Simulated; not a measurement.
# Simulated STM of Rh(332), part 3 of 3

What would an STM show on Rh(332) at several biases?

Plane-wave DFT, LDA, built-in PAW (the session's first sound run).

So far. Step 2 (Relaxing the slab): The work function of the upper face is 5.35 eV. Step 3 (Band densities for the images): Over the biases and setpoints the corrugation runs from 1.1 to 1.6 Å.

### Step 4. Varying the input

Level of this step: plane-wave DFT, LDA, built-in PAW; Tersoff-Hamann images.

A run with a changed input: it repeats the earlier run that gave the images with kpoints.mp_grid.grid from [22, 6, 1] to [6, 2, 1]; its output block differs too.

Contents of input.yaml:

```yaml
crystal:
  lattice:
    - [2.68700577, 0.0, 0.0]
    - [0.0, 12.6031742, 0.0]
    - [0.0, 0.0, 25.9117899437]
  atoms:
    - { symbol: Rh, position: [0.5, 0.54545455, 0.3280360029] }
    - { symbol: Rh, position: [0.0, 0.72727273, 0.3436690935] }
    - { symbol: Rh, position: [0.5, 0.90909091, 0.3593021842] }
    - { symbol: Rh, position: [0.0, 0.09090909, 0.3749352748] }
    - { symbol: Rh, position: [0.5, 0.27272727, 0.3905683655] }
    - { symbol: Rh, position: [0.0, 0.45454545, 0.4062014561] }
    - { symbol: Rh, position: [0.5, 0.63636364, 0.4218345468] }
    - { symbol: Rh, position: [0.0, 0.8184599139, 0.4346693995] }
    - { symbol: Rh, position: [0.5, -0.0002742321, 0.450125049] }
    - { symbol: Rh, position: [0.0, 0.1820987319, 0.4654932096] }
    - { symbol: Rh, position: [0.5, 0.3641947683, 0.4815798368] }
    - { symbol: Rh, position: [0.0, 0.5460405932, 0.4975148618] }
    - { symbol: Rh, position: [0.5, 0.7270750209, 0.511881063] }
    - { symbol: Rh, position: [0.0, 0.9086540589, 0.5260784973] }
    - { symbol: Rh, position: [0.5, 0.090463747, 0.5411335921] }
    - { symbol: Rh, position: [0.0, 0.2703950655, 0.5566707889] }
    - { symbol: Rh, position: [0.5, 0.4529515718, 0.572355086] }
    - { symbol: Rh, position: [0.0, 0.6392542555, 0.5905749792] }
    - { symbol: Rh, position: [0.5, 0.8204358785, 0.6023027563] }
    - { symbol: Rh, position: [0.0, 0.0006269071, 0.616652405] }
    - { symbol: Rh, position: [0.5, 0.1816695847, 0.6320605811] }
    - { symbol: Rh, position: [0.0, 0.3603335015, 0.6471278119] }
    - { symbol: Rh, position: [0.5, 0.5360292517, 0.6606467933] }
kpoints:
  mp_grid: { grid: [6, 2, 1] }
hamiltonian:
  xc: lda
scf:
  occupations: { method: fermi_dirac, width: 0.05 }
  convergence: { dr2_threshold: 1.0e-09 }
  n_extra_bands: 42
efield:
  axis: 3
  dipole_correction: true
  ramp_position: 0.97
  ramp_width: 0.06
output:
  band_densities: [{ e_range: [-0.7, 0] }, { e_range: [0, 0.7] }]
  write_potential: true
  write_density: true
  volumetric_format: npy
```

Launch:

```sh
dft run input.yaml --threads 4 --pin off --max-ram 12288MiB --backend cpu --events-out ev --progress --plain --runs-dir out
```

Numbers of over 12 decimals in the logs are rounded to 6 here.

The log of the run:

```text
[...]
Crystal: 23 atoms, lattice volume = 877.498 Å³
Basis set: ecut = 420 eV, 17213 PW (Γ)
Bands: 238, of which v1, the nominal top of the filled ones, is band 196 counted from 1 (195 counted from 0)
Symmetry: 2 space group operations
[...]
k-points: 8 of 12
[...]
SCF iter   1: F=—  HF=-144396.465501 eV  |F-HF|=—  |Δ(HF+E_count)|=         —  Δρ=9.61e-3  dr2=1.19e0  ethr=1.77e-3  p=-0.006 e·Å  D=-1.28e-3 V/Å  ΔV_dip=0.03 eV  dr2_dipole=4.05e-2  V_vac-E_F(+/−)=5.09/5.05 eV  ⟨swp⟩=8.2  Hψ=8628  notcnv=0  defer=87
[...]
SCF iter  12: F=-144396.339067 eV  HF=-144396.339067 eV  |F-HF|=2.39e-9  |Δ(HF+E_count)|=   2.50e-9  Δρ=1.45e-7  dr2=2.64e-10  ethr=1.00e-12  p=-0.000 e·Å  D=-8.17e-5 V/Å  ΔV_dip=0.00 eV  dr2_dipole=2.51e-12  V_vac-E_F(+/−)=5.37/5.36 eV  ⟨swp⟩=17.5  Hψ=6543  notcnv=0
SCF 1 converged in 12 iterations: F = -144396.339067 eV  dr2 = 2.64e-10
[...]
SCF converged after 12 iterations
Free energy (F): -144396.339067 eV
[...]
Internal energy: -144396.030592 eV  (E = F + TS)
E sigma→0 (E₀):  -144396.184830 eV
Entropy (-TS):   -0.308474 eV (-13.412 meV/atom)
Fermi energy:    4.524444 eV
Dipole field:    D = -0.000081 V/Å  (p = -0.000391 e·Å, saw-weighted, corrected)
Work function:   Φ+ = 5.3662 eV   Φ− = 5.3641 eV
[...]
--- Band table (eV; the first three rows and the last of 8) ---
  k-point 0: bands = [... 192 lower, 4.1934, 4.2573, 4.2810, 4.3394, 4.4574, 4.4943, 4.5104, 4.5131, ... 38 higher]
  k-point 1: bands = [... 192 lower, 4.0794, 4.0866, 4.2414, 4.3265, 4.3612, 4.4061, 4.5146, 4.5714, ... 38 higher]
  k-point 2: bands = [... 192 lower, 4.0282, 4.1066, 4.1666, 4.1893, 4.2237, 4.2875, 4.3727, 4.4186, ... 38 higher]
  k-point 7: bands = [... 192 lower, 5.0573, 5.0695, 5.1209, 5.1236, 5.1297, 5.1560, 5.2410, 5.2788, ... 38 higher]
--- Band densities, each state counted as filled ---
  window                                       electrons  max residual (eV)  cut levels
  e_range: [-0.7, 0]                           26.500000             2.1e-6           0
  e_range: [0, 0.7]                            27.666667             3.1e-4           0
```

Elapsed: 2 min, on 4 threads of Arm Neoverse V1, shared host; peak memory 4.3 GiB; 7.5 min of CPU time.

```csv
quantity,this run,earlier run,difference
"work function, upper face (eV)",5.366,5.354,0.012
dipole along the normal (e·Å),-3.91e-4,-1.97e-4,-1.9e-4
decay constant at -0.7 V (Å⁻¹),1.306,1.296,0.010
"corrugation at -0.7 V, setpoint from 3 Å (Å)",1.324,1.368,-0.043
decay constant at +0.7 V (Å⁻¹),1.196,1.205,-0.0091
"corrugation at +0.7 V, setpoint from 3 Å (Å)",1.629,1.611,0.018
```

What moves beyond 0.01 in its unit (for the dipole 0.5 % and 5e-5 e·Å, for corrugations under 0.1 Å a tenth of their size): corrugation at -0.7 V, setpoint from 3 Å (-0.0432 Å), dipole along the normal (-0.000194 e·Å), corrugation at +0.7 V, setpoint from 3 Å (+0.0183 Å), work function, upper face (+0.0118 eV) and decay constant at -0.7 V (+0.0102 Å⁻¹).

The change shows in the results, which are not taken further.

### Step 5. A changed input

An input spoilt on purpose, to show how the run answers: it repeats the earlier run that gave the images with efield.amplitude to 3.0, and scf.max_iter set to 60; its output block differs too.

input.yaml: that of step 4 with these lines changed.

```diff
@@ -30,3 +30,3 @@
 kpoints:
-  mp_grid: { grid: [6, 2, 1] }
+  mp_grid: { grid: [22, 6, 1] }
 hamiltonian:
@@ -37,2 +37,3 @@
   n_extra_bands: 42
+  max_iter: 60
 efield:
@@ -42,2 +43,3 @@
   ramp_width: 0.06
+  amplitude: 3.0
 output:
```

The log of the run:

```text
scf.n_extra_bands = 42 over 196 filled bands (N_el = 391.0): the run solves 238 bands
Engine: dft, aarch64-unknown-linux-gnu
Pseudopotentials: kind: paw
Pseudopotential: Rh, paw, valence charge 17, recommended cutoff 420 eV (normal), Rh.paw
Functional definition: SPW92
  exchange = slater_x
  correlation = pw_c
Crystal: 23 atoms, lattice volume = 877.498 Å³
Basis set: ecut = 420 eV, 17213 PW (Γ)
Bands: 238, of which v1, the nominal top of the filled ones, is band 196 counted from 1 (195 counted from 0)
Symmetry: 2 space group operations
Space group: Pm (ITA 6), of the structure as read, at distance tolerance 9.6e-5 Å
k-points: 48 of 132 (time reversal used)
Non-local potential: Rh, projectors of the file, l = 0: 3, l = 1: 2, l = 2: 2, l = 3: 1
PAW form: soft (Blöchl's): semilocal exchange-correlation on the pseudo side does not see the compensation charge
PAW frozen core: Rh, regenerated for the run's functional, and the local potential with it (the file was generated under x = pbe(κ = 0.804, μ = 0.219515), c = pbe(β = 0.066725))
PAW one-centre angular grid: Rh, 590 points (default); XC on 64 Gauss nodes
Initial density: superposition of atomic densities (neutral atoms: chi_scale 0, normalization atom, screened)
Initial wavefunctions: pseudopotential atomic-orbital guess
Functional: x = slater, c = lda
SCF iter   1: F=—  HF=-144431.857002 eV  |F-HF|=—  |Δ(HF+E_count)|=         —  Δρ=1.06e-1  dr2=1.18e3  ethr=3.10e-3  p=7.353 e·Å  D=1.52e0 V/Å  ΔV_dip=-39.29 eV  dr2_dipole=4.31e2  V_vac-E_F(+/−)=25.88/5.58 eV  ⟨swp⟩=11.2  Hψ=70386  notcnv=0  defer=561
efield: sawtooth ramp at fractional position 0.9700 (set: `efield.ramp_position`, or a place that a band, a saddle search or an elastic batch's reference lends), width 0.0600; the density the first Hamiltonian is built on has a dipole p = 7.353 e·Å; the dipole correction subtracts the counter field D = 1.52e0 V/Å, which shifts the + side's vacuum level by -39.29 eV against the − side's; the planar-averaged density in the ramp window peaks in size at 1.2e-2 e/Å³
preconditioner: auto → LDOS  [metal: Δε(μ)=0.000 eV  Ē_g=6.475 eV  σ=0.050 eV  W_gap=0.00  n_scr=148 (ndim 8)  ℏωp=18.0 eV  f_vac=0.590  D(μ)=36.15/eV (n_scr^D=298)  β→1.0]
SCF iter   2: F=—  HF=-144436.472536 eV  |F-HF|=—  |Δ(HF+E_count)|=    4.62e0  Δρ=9.91e-2  dr2=3.95e2  ethr=3.10e-3  p=5.645 e·Å  D=1.16e0 V/Å  ΔV_dip=-30.16 eV  dr2_dipole=1.50e2  V_vac-E_F(+/−)=24.99/-3.62 eV  ⟨swp⟩=5.2  Hψ=32820  notcnv=0  defer=861
SCF iter   3: F=—  HF=-144407.684937 eV  |F-HF|=—  |Δ(HF+E_count)|=    2.88e1  Δρ=3.26e-2  dr2=3.72e1  ethr=3.10e-3  p=6.193 e·Å  D=1.28e0 V/Å  ΔV_dip=-33.09 eV  dr2_dipole=1.08e1  V_vac-E_F(+/−)=25.33/-0.57 eV  ⟨swp⟩=3.3  Hψ=30078  notcnv=0  defer=757
SCF iter   4: F=—  HF=-144405.794519 eV  |F-HF|=—  |Δ(HF+E_count)|=    1.89e0  Δρ=6.81e-3  dr2=1.12e0  ethr=3.10e-3  p=6.176 e·Å  D=1.27e0 V/Å  ΔV_dip=-33.00 eV  dr2_dipole=8.98e-2  V_vac-E_F(+/−)=25.09/-0.77 eV  ⟨swp⟩=2.8  Hψ=20235  notcnv=0  defer=804
SCF iter   5: F=—  HF=-144405.736660 eV  |F-HF|=—  |Δ(HF+E_count)|=   5.79e-2  Δρ=2.35e-3  dr2=1.97e-1  ethr=2.86e-4  p=6.179 e·Å  D=1.27e0 V/Å  ΔV_dip=-33.02 eV  dr2_dipole=5.26e-2  V_vac-E_F(+/−)=25.11/-0.74 eV  ⟨swp⟩=3.1  Hψ=23110  notcnv=0  defer=805
SCF iter   6: F=—  HF=-144405.734882 eV  |F-HF|=—  |Δ(HF+E_count)|=   1.78e-3  Δρ=1.13e-3  dr2=2.87e-2  ethr=5.04e-5  p=6.206 e·Å  D=1.28e0 V/Å  ΔV_dip=-33.16 eV  dr2_dipole=2.14e-3  V_vac-E_F(+/−)=25.11/-0.62 eV  ⟨swp⟩=3.0  Hψ=21903  notcnv=0  defer=805
SCF iter   7: F=—  HF=-144405.736137 eV  |F-HF|=—  |Δ(HF+E_count)|=   1.25e-3  Δρ=3.70e-4  dr2=3.36e-3  ethr=7.34e-6  p=6.220 e·Å  D=1.28e0 V/Å  ΔV_dip=-33.24 eV  dr2_dipole=7.65e-5  V_vac-E_F(+/−)=25.08/-0.58 eV  ⟨swp⟩=3.0  Hψ=19556  notcnv=0  defer=805
SCF iter   8: F=—  HF=-144405.736288 eV  |F-HF|=—  |Δ(HF+E_count)|=   1.52e-4  Δρ=1.40e-4  dr2=5.04e-4  ethr=8.59e-7  p=6.222 e·Å  D=1.28e0 V/Å  ΔV_dip=-33.25 eV  dr2_dipole=6.57e-7  V_vac-E_F(+/−)=25.07/-0.58 eV  ⟨swp⟩=3.0  Hψ=18511  notcnv=0  defer=805
SCF iter   9: F=—  HF=-144405.736445 eV  |F-HF|=—  |Δ(HF+E_count)|=   1.56e-4  Δρ=4.45e-5  dr2=8.16e-5  ethr=1.29e-7  p=6.224 e·Å  D=1.28e0 V/Å  ΔV_dip=-33.26 eV  dr2_dipole=5.00e-5  V_vac-E_F(+/−)=25.06/-0.57 eV  ⟨swp⟩=2.4  Hψ=18235  notcnv=0  defer=805
SCF iter  10: F=—  HF=-144405.736476 eV  |F-HF|=—  |Δ(HF+E_count)|=   3.14e-5  Δρ=2.16e-5  dr2=2.90e-5  ethr=2.09e-8  p=6.225 e·Å  D=1.28e0 V/Å  ΔV_dip=-33.26 eV  dr2_dipole=1.43e-5  V_vac-E_F(+/−)=25.06/-0.57 eV  ⟨swp⟩=2.9  Hψ=19902  notcnv=0  defer=805
SCF iter  11: F=—  HF=-144405.736225 eV  |F-HF|=—  |Δ(HF+E_count)|=   2.51e-4  Δρ=9.71e-6  dr2=2.37e-6  ethr=7.43e-9  p=6.226 e·Å  D=1.28e0 V/Å  ΔV_dip=-33.27 eV  dr2_dipole=1.10e-7  V_vac-E_F(+/−)=25.06/-0.57 eV  ⟨swp⟩=2.5  Hψ=17311  notcnv=0  defer=805
SCF iter  12: F=—  HF=-144405.736225 eV  |F-HF|=—  |Δ(HF+E_count)|=   9.55e-7  Δρ=3.65e-6  dr2=3.63e-7  ethr=6.07e-10  p=6.226 e·Å  D=1.28e0 V/Å  ΔV_dip=-33.27 eV  dr2_dipole=2.22e-12  V_vac-E_F(+/−)=25.06/-0.56 eV  ⟨swp⟩=3.1  Hψ=22555  notcnv=0  defer=805
```

It took 10 min on 4 threads; peak memory 7.8 GiB.

Residual by cycle:

cycle, log10 residual and a bar from the least value:
```
        1        3.1 ##############################
        2        2.6 ############################
        3        1.6 #########################
        4        0.0 ####################
        5       -0.7 ##################
        6       -1.5 ###############
        7       -2.5 #############
        8       -3.3 ##########
        9       -4.1 #######
       10       -4.5 ######
       11       -5.6 ###
       12       -6.4
```

The run was cut off at its time limit.

After 12 cycles the residual stands at 3.6e-7.

The fault put into the input: a field far too strong.

### Step 6. Summary of results

| Item | Value |
| --- | --- |
| work function | 5.35 eV |
| filled states, sample bias -0.2 V, setpoint the mean density at 3 Å | corrugation 1.6 Å, highest over Rh |
| filled states, sample bias -0.2 V, setpoint the mean density at 5 Å | corrugation 1.2 Å, highest over Rh |
| filled states, sample bias -0.7 V, setpoint the mean density at 3 Å | corrugation 1.4 Å, highest over Rh |
| filled states, sample bias -0.7 V, setpoint the mean density at 5 Å | corrugation 1.1 Å, highest over Rh |
| filled states, sample bias -1.5 V, setpoint the mean density at 3 Å | corrugation 1.3 Å, highest over Rh |
| filled states, sample bias -1.5 V, setpoint the mean density at 5 Å | corrugation 1.1 Å, highest over Rh |
| empty states, sample bias +0.2 V, setpoint the mean density at 3 Å | corrugation 1.5 Å, highest over Rh |
| empty states, sample bias +0.2 V, setpoint the mean density at 5 Å | corrugation 1.3 Å, highest over Rh |
| empty states, sample bias +0.7 V, setpoint the mean density at 3 Å | corrugation 1.6 Å, highest over Rh |
| empty states, sample bias +0.7 V, setpoint the mean density at 5 Å | corrugation 1.3 Å, highest over Rh |
| empty states, sample bias +1.5 V, setpoint the mean density at 3 Å | corrugation 1.5 Å, highest over Rh |
| empty states, sample bias +1.5 V, setpoint the mean density at 5 Å | corrugation 1.2 Å, highest over Rh |

**Reading.** The bright spots lie over Rh in the filled states and over Rh in the empty states, with corrugations from 1.1 to 1.6 Å. Between 3 and 5 Å the density falls as exp(−2κz) with κ from 1.13 to 1.32 Å⁻¹, so the current drops by a factor of 9.6 to 14 per ångström. On this stepped face the corrugation is mostly the profile of the step. The Tersoff-Hamann model takes an s-wave tip and leaves out forces between tip and sample. The in-plane cell was held at the value typed in, not relaxed. Spin-orbit coupling is left out, which matters for the bands of elements this heavy.

[Logs are printed without paths, hosts, clocks, repeated set-up lines and the standing remarks that a program may print on its own settings, such as how far it seeks lower states.]

[Hosts, paths, dates, database ids (printed as entryN), source tags and the programs' standing remarks are cut or masked in the printed files.]
